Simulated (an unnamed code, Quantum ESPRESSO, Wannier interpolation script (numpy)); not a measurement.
# free-standing square Pd monolayer, spacing 2.74 A: intrinsic Hall effects, part 3 of 3

How large a transverse current does the Berry curvature of free-standing square Pd monolayer, spacing 2.74 A drive, and how does it follow the filling?

unnamed code; PBE, plane waves, spinors with spin–orbit coupling; Wannier interpolation.

So far, Hall conductivity along the spin axis (e²/h): step 4 (interpolation on dense meshes) 0.628.

### 5. A changed input

Level of this step: Wannier interpolation of PBE plane-wave DFT on spinors with spin-orbit coupling, norm-conserving fully relativistic potentials; rigid bands, intrinsic parts; majority spin along the axis (Wannier interpolation script (numpy)).

One choice of the model is changed to see whether the results hang on it: no averaging over the point group.

Input file berry.in:

```
seed = w
model = projections
fermi_energy = -2.12758
temperature = 300
threads = 2
electrons = 10
moments = 0.000 -0.000 0.351
meshes = 60 60 1
outer_window = -5.95 35.75
frozen_window = -5.95 0.87
subspace_iterations = 15
spread_steps = 150
start = atomic
l_leaves_out = 2  # p shells of the metals
broadening = 0.1
symmetrise = false
reduce_mesh = false
bands_file = bands.tsv
path = 0 0 0  0 0.5 0  0.5 0.5 0  0 0 0
check_window = 1.5
```

Run with:

```
python berry.py berry.in
```

What it wrote:

```text
Wannier interpolation of Berry-phase quantities

 bands 126, functions 18, k-points 25 (5 5 1), neighbours 6
 states in the outer window: 104 to 117; frozen: 10 to 14
 subspace: Omega_I = 14.8896 A^2 after 15 iterations; least singular value of the projections 5.16e-02; spread descent 29 steps; share on the trial orbitals 0.9214
 total spread 24.3094 A^2
   n      centre (A)                     spread (A^2)
   1    0.0000    0.0000    7.0000     1.8556
   2    0.0000    0.0000    7.0000     1.8561
   3    0.0000    0.0000    7.0000     2.2933
   4    0.0000    0.0000    7.0000     2.3041
   5    0.0000    0.0000    7.0000     2.1062
   6    0.0000    0.0000    7.0000     2.1254
[...]
sums are averaged over 1 operations of the point group (0 with time reversal)
 Fermi level of the model for 10 electrons at 300 K: -2.1166 eV (+11 meV from the typed one)

 bands on the path within 1.5 eV of the Fermi level: miss against the run's own, r.m.s. 5.0 meV, largest 24 meV (613 levels)
 model ready after 3 s

 anomalous Hall conductivity at the Fermi level (S/cm)
   mesh            T = 0: yz          zx          xy    |  T: yz          zx          xy       seconds   points summed
   60   60    1          0.0         0.0       176.4  |         0.0         0.0       173.6       0.9      3600
 mesh 60 60 1: spin Hall z:xy x:yz y:zx     -28.6      -0.7       1.9; orbital     -79.5    -219.8    -323.6; Nernst   0.000   0.000  -0.205
 largest part removed by the averaging on the shifted mesh 60 60 1 (noise of model and mesh): ahc 0, shc 0, ohc 0

 at the Fermi level, T = 300 K: states below 10.000, density of states 2.674 /eV a cell
 anomalous Nernst conductivity yz zx xy (A/(m K)):     0.000     0.000    -0.205
 plasma energies xx yy zz (eV):    2.953    2.897    0.000
 spin moment of the model (muB):    0.000    0.000    0.357
 orbital moment about the atoms (muB):   0.0000   0.0000   0.0757
 spin Hall conductivity ((hbar/e) S/cm); rows current, columns field
   x         0.0        0.0        0.0
             0.0        0.0       -0.7
             0.0       -1.9        0.0
   y         0.0        0.0        0.7
             0.0        0.0        0.0
             1.9        0.0        0.0
   z         0.0      -28.6        0.0
            28.7        0.0        0.0
             0.0        0.0        0.0
 orbital (atom-centred) Hall conductivity ((hbar/e) S/cm); rows current, columns field
   x         0.0        0.0        0.0
             0.0        0.0     -219.8
             0.0      323.6        0.0
   y         0.0        0.0      219.8
             0.0        0.0        0.0
          -323.6        0.0        0.0
   z         0.0      -79.5        0.0
            78.2        0.0        0.0
             0.0        0.0        0.0
 Berry curvature dipole D_ab:   0.0000   0.0000   0.0013   0.0000   0.0000   0.0046   0.0000   0.0000   0.0000

[...]
done after 4 s
```

It took 3.9 s on 2 threads of Arm Neoverse V2, shared host; peak memory 0.23 GiB.

Read from the output:

| Item | Value |
| --- | --- |
| gauge-invariant spread | 14.89 Å² |
| miss along the path near the Fermi energy, r.m.s. | 0.005030 eV |
| miss along the path near the Fermi energy, largest | 0.02400 eV |
| total spread | 24.31 Å² |

On the same mesh the Hall value goes from 0.627 to 0.627 e²/h, a change of 0.027 %, so on this mesh it hardly hangs on this choice. The Nernst value goes from -0.29 to -0.29 nA/K.

### 6. Another try

One choice of the model is changed to see whether the results hang on it: a narrow outer window.

berry.in: that of step 5 with these lines changed.

```diff
@@ -7,4 +7,4 @@
 moments = 0.000 -0.000 0.351
-meshes = 60 60 1
-outer_window = -5.95 35.75
+meshes = 60 60 1  125 125 1
+reduce_mesh = true
 frozen_window = -5.95 0.87
@@ -15,4 +15,3 @@
 broadening = 0.1
-symmetrise = false
-reduce_mesh = false
+outer_window = -5.95 9.81
 bands_file = bands.tsv
```

Run with:

```
python berry.py berry.in
```

What it wrote:

```text
Wannier interpolation of Berry-phase quantities

 bands 126, functions 18, k-points 25 (5 5 1), neighbours 6
 states in the outer window: 18 to 24; frozen: 10 to 14
 subspace: Omega_I = 28.6063 A^2 after 15 iterations; least singular value of the projections 4.31e-13; spread descent 117 steps; share on the trial orbitals 0.9587
 total spread 76.6034 A^2
   n      centre (A)                     spread (A^2)
   1   -0.0338    0.0409    7.0049     6.4583
   2   -0.0615    0.0745    7.0068     6.5450
   3   -0.0004    0.0004    7.0000     4.9312
   4   -0.0001    0.0005    6.9999     4.9444
   5   -0.4695    0.1343    7.0000    11.1000
   6   -0.4668    0.0999    7.0000    11.7620
[...]
sums are averaged over 16 operations of the point group (8 with time reversal)
 Fermi level of the model for 10 electrons at 300 K: -2.1095 eV (+18 meV from the typed one)

 bands on the path within 1.5 eV of the Fermi level: miss against the run's own, r.m.s. 40.3 meV, largest 440 meV (612 levels)
 model ready after 2 s

 anomalous Hall conductivity at the Fermi level (S/cm)
   mesh            T = 0: yz          zx          xy    |  T: yz          zx          xy       seconds   points summed
   60   60    1          0.0         0.0       107.8  |         0.0         0.0       111.0       1.0      3600
  125  125    1          0.0         0.0       105.6  |         0.0         0.0       112.2       0.6      2275
 mesh 60 60 1: spin Hall z:xy x:yz y:zx     -25.1       2.4       3.0; orbital       2.5    -164.3    -214.2; Nernst   0.000   0.000  -0.222
 mesh 125 125 1: spin Hall z:xy x:yz y:zx     -24.7       1.9       0.6; orbital      -5.2    -165.0    -220.0; Nernst   0.000   0.000  -0.004
 largest part removed by the averaging on the shifted mesh 60 60 1 (noise of model and mesh): ahc 0, shc 10, ohc 80

 at the Fermi level, T = 300 K: states below 9.999, density of states 2.679 /eV a cell
 anomalous Nernst conductivity yz zx xy (A/(m K)):     0.000     0.000    -0.004
 plasma energies xx yy zz (eV):    2.804    2.804    0.000
 spin moment of the model (muB):    0.000    0.000    0.398
 orbital moment about the atoms (muB):   0.0000   0.0000   0.0836
 spin Hall conductivity ((hbar/e) S/cm); rows current, columns field
   x         0.0        0.0        0.0
             0.0        0.0        1.9
             0.0       -0.6        0.0
   y         0.0        0.0       -1.9
             0.0        0.0        0.0
             0.6        0.0        0.0
   z         0.0      -24.7        0.0
            24.7        0.0        0.0
             0.0        0.0        0.0
 orbital (atom-centred) Hall conductivity ((hbar/e) S/cm); rows current, columns field
   x         0.0        0.0        0.0
             0.0        0.0     -165.0
             0.0      220.0        0.0
   y         0.0        0.0      165.0
             0.0        0.0        0.0
          -220.0        0.0        0.0
   z         0.0       -5.2        0.0
             5.2        0.0        0.0
             0.0        0.0        0.0
[...]
done after 3 s
```

Run time: 3.8 s. Hardware: 2 threads; peak memory 0.23 GiB.

Numbers from this step:

```yaml
gauge_invariant_spread: 28.61 Å²
miss_along_the_path_near_the_fermi_energy_r_m_s: 0.04032 eV
miss_along_the_path_near_the_fermi_energy_largest: 0.4395 eV
total_spread: 76.60 Å²
```

The miss along the path goes from 5.0 to 40 meV r.m.s. That is beyond the limits, so its sums don't count.

### 7. Size in conductance quanta

The log gives 173.7 S/cm for a cell 14.00 Å high. A sheet's conductance is that value times the height: 173.7 S/cm × 14.00×10⁻⁸ cm = 2.431×10⁻⁵ S. One quantum is e²/h = 3.874×10⁻⁵ S, so the sheet carries 0.628 e²/h, whatever the vacuum.

### 8. What came out

- state: ferromagnetic
- anomalous Hall conductivity at 300 K, σ_xy: 0.628 e²/h
- anomalous Nernst conductivity at 300 K: -0.28 nA/K, in doubt
- spin Hall conductivity z:xy (spin:current,field) at 300 K: -0.103 (hbar/e) e²/h
- Wannier functions: 18, miss along the path 5.0 meV r.m.s. near the Fermi energy

**Reading.** At 300 K the intrinsic Hall conductivity of the sheet is 0.628 e²/h. The spin Hall conductivity z:xy is -0.103 (hbar/e) e²/h. Within ±1.0 eV this spin Hall component is largest in size, about 1.7, with the Fermi energy shifted by -0.65 eV, and it changes sign in that range; away from zero shift the mesh wasn't checked. In doubt: the Nernst value (not checked against a second model). A shift of the Fermi energy by ±0.1 eV moves the largest component between 0.203 and 0.628 e²/h, so doping, disorder or another functional can change it much. Leaving out the off-diagonal position elements (the tight-binding limit) moves the Hall vector by 0.36 %. The curvature on the map reaches about 46 Å². In the results only the spin Hall component with the spin along the moments is given; where spin–orbit splittings are small, it also hangs on the damping of close pairs (0.02 eV here). Only the intrinsic part is computed; wherever there are carriers, scattering adds side-jump and skew parts of either sign. The typed magnetic state was kept; it was not shown to be the lowest, and a real sample may order otherwise. The atoms were not relaxed.

[Logs and program files are shortened in this print: banners, set-up blocks, solver, clock and traceback lines can be left out without a mark of their own.]

[Logs are printed without paths, hosts, clocks, repeated set-up lines and the standing remarks that a program may print on its own settings, such as how far it seeks lower states.]

[Hosts, paths, dates, database ids (printed as entryN), source tags and the programs' standing remarks are cut or masked in the printed files.]

[Where a cell is said to come from a database of computed structures, the database is the Materials Project.]

[Lattice constants of own cells that a recipe calls measured were typed without a cited source.]

[This study's Quantum ESPRESSO runs used version 7.5.]
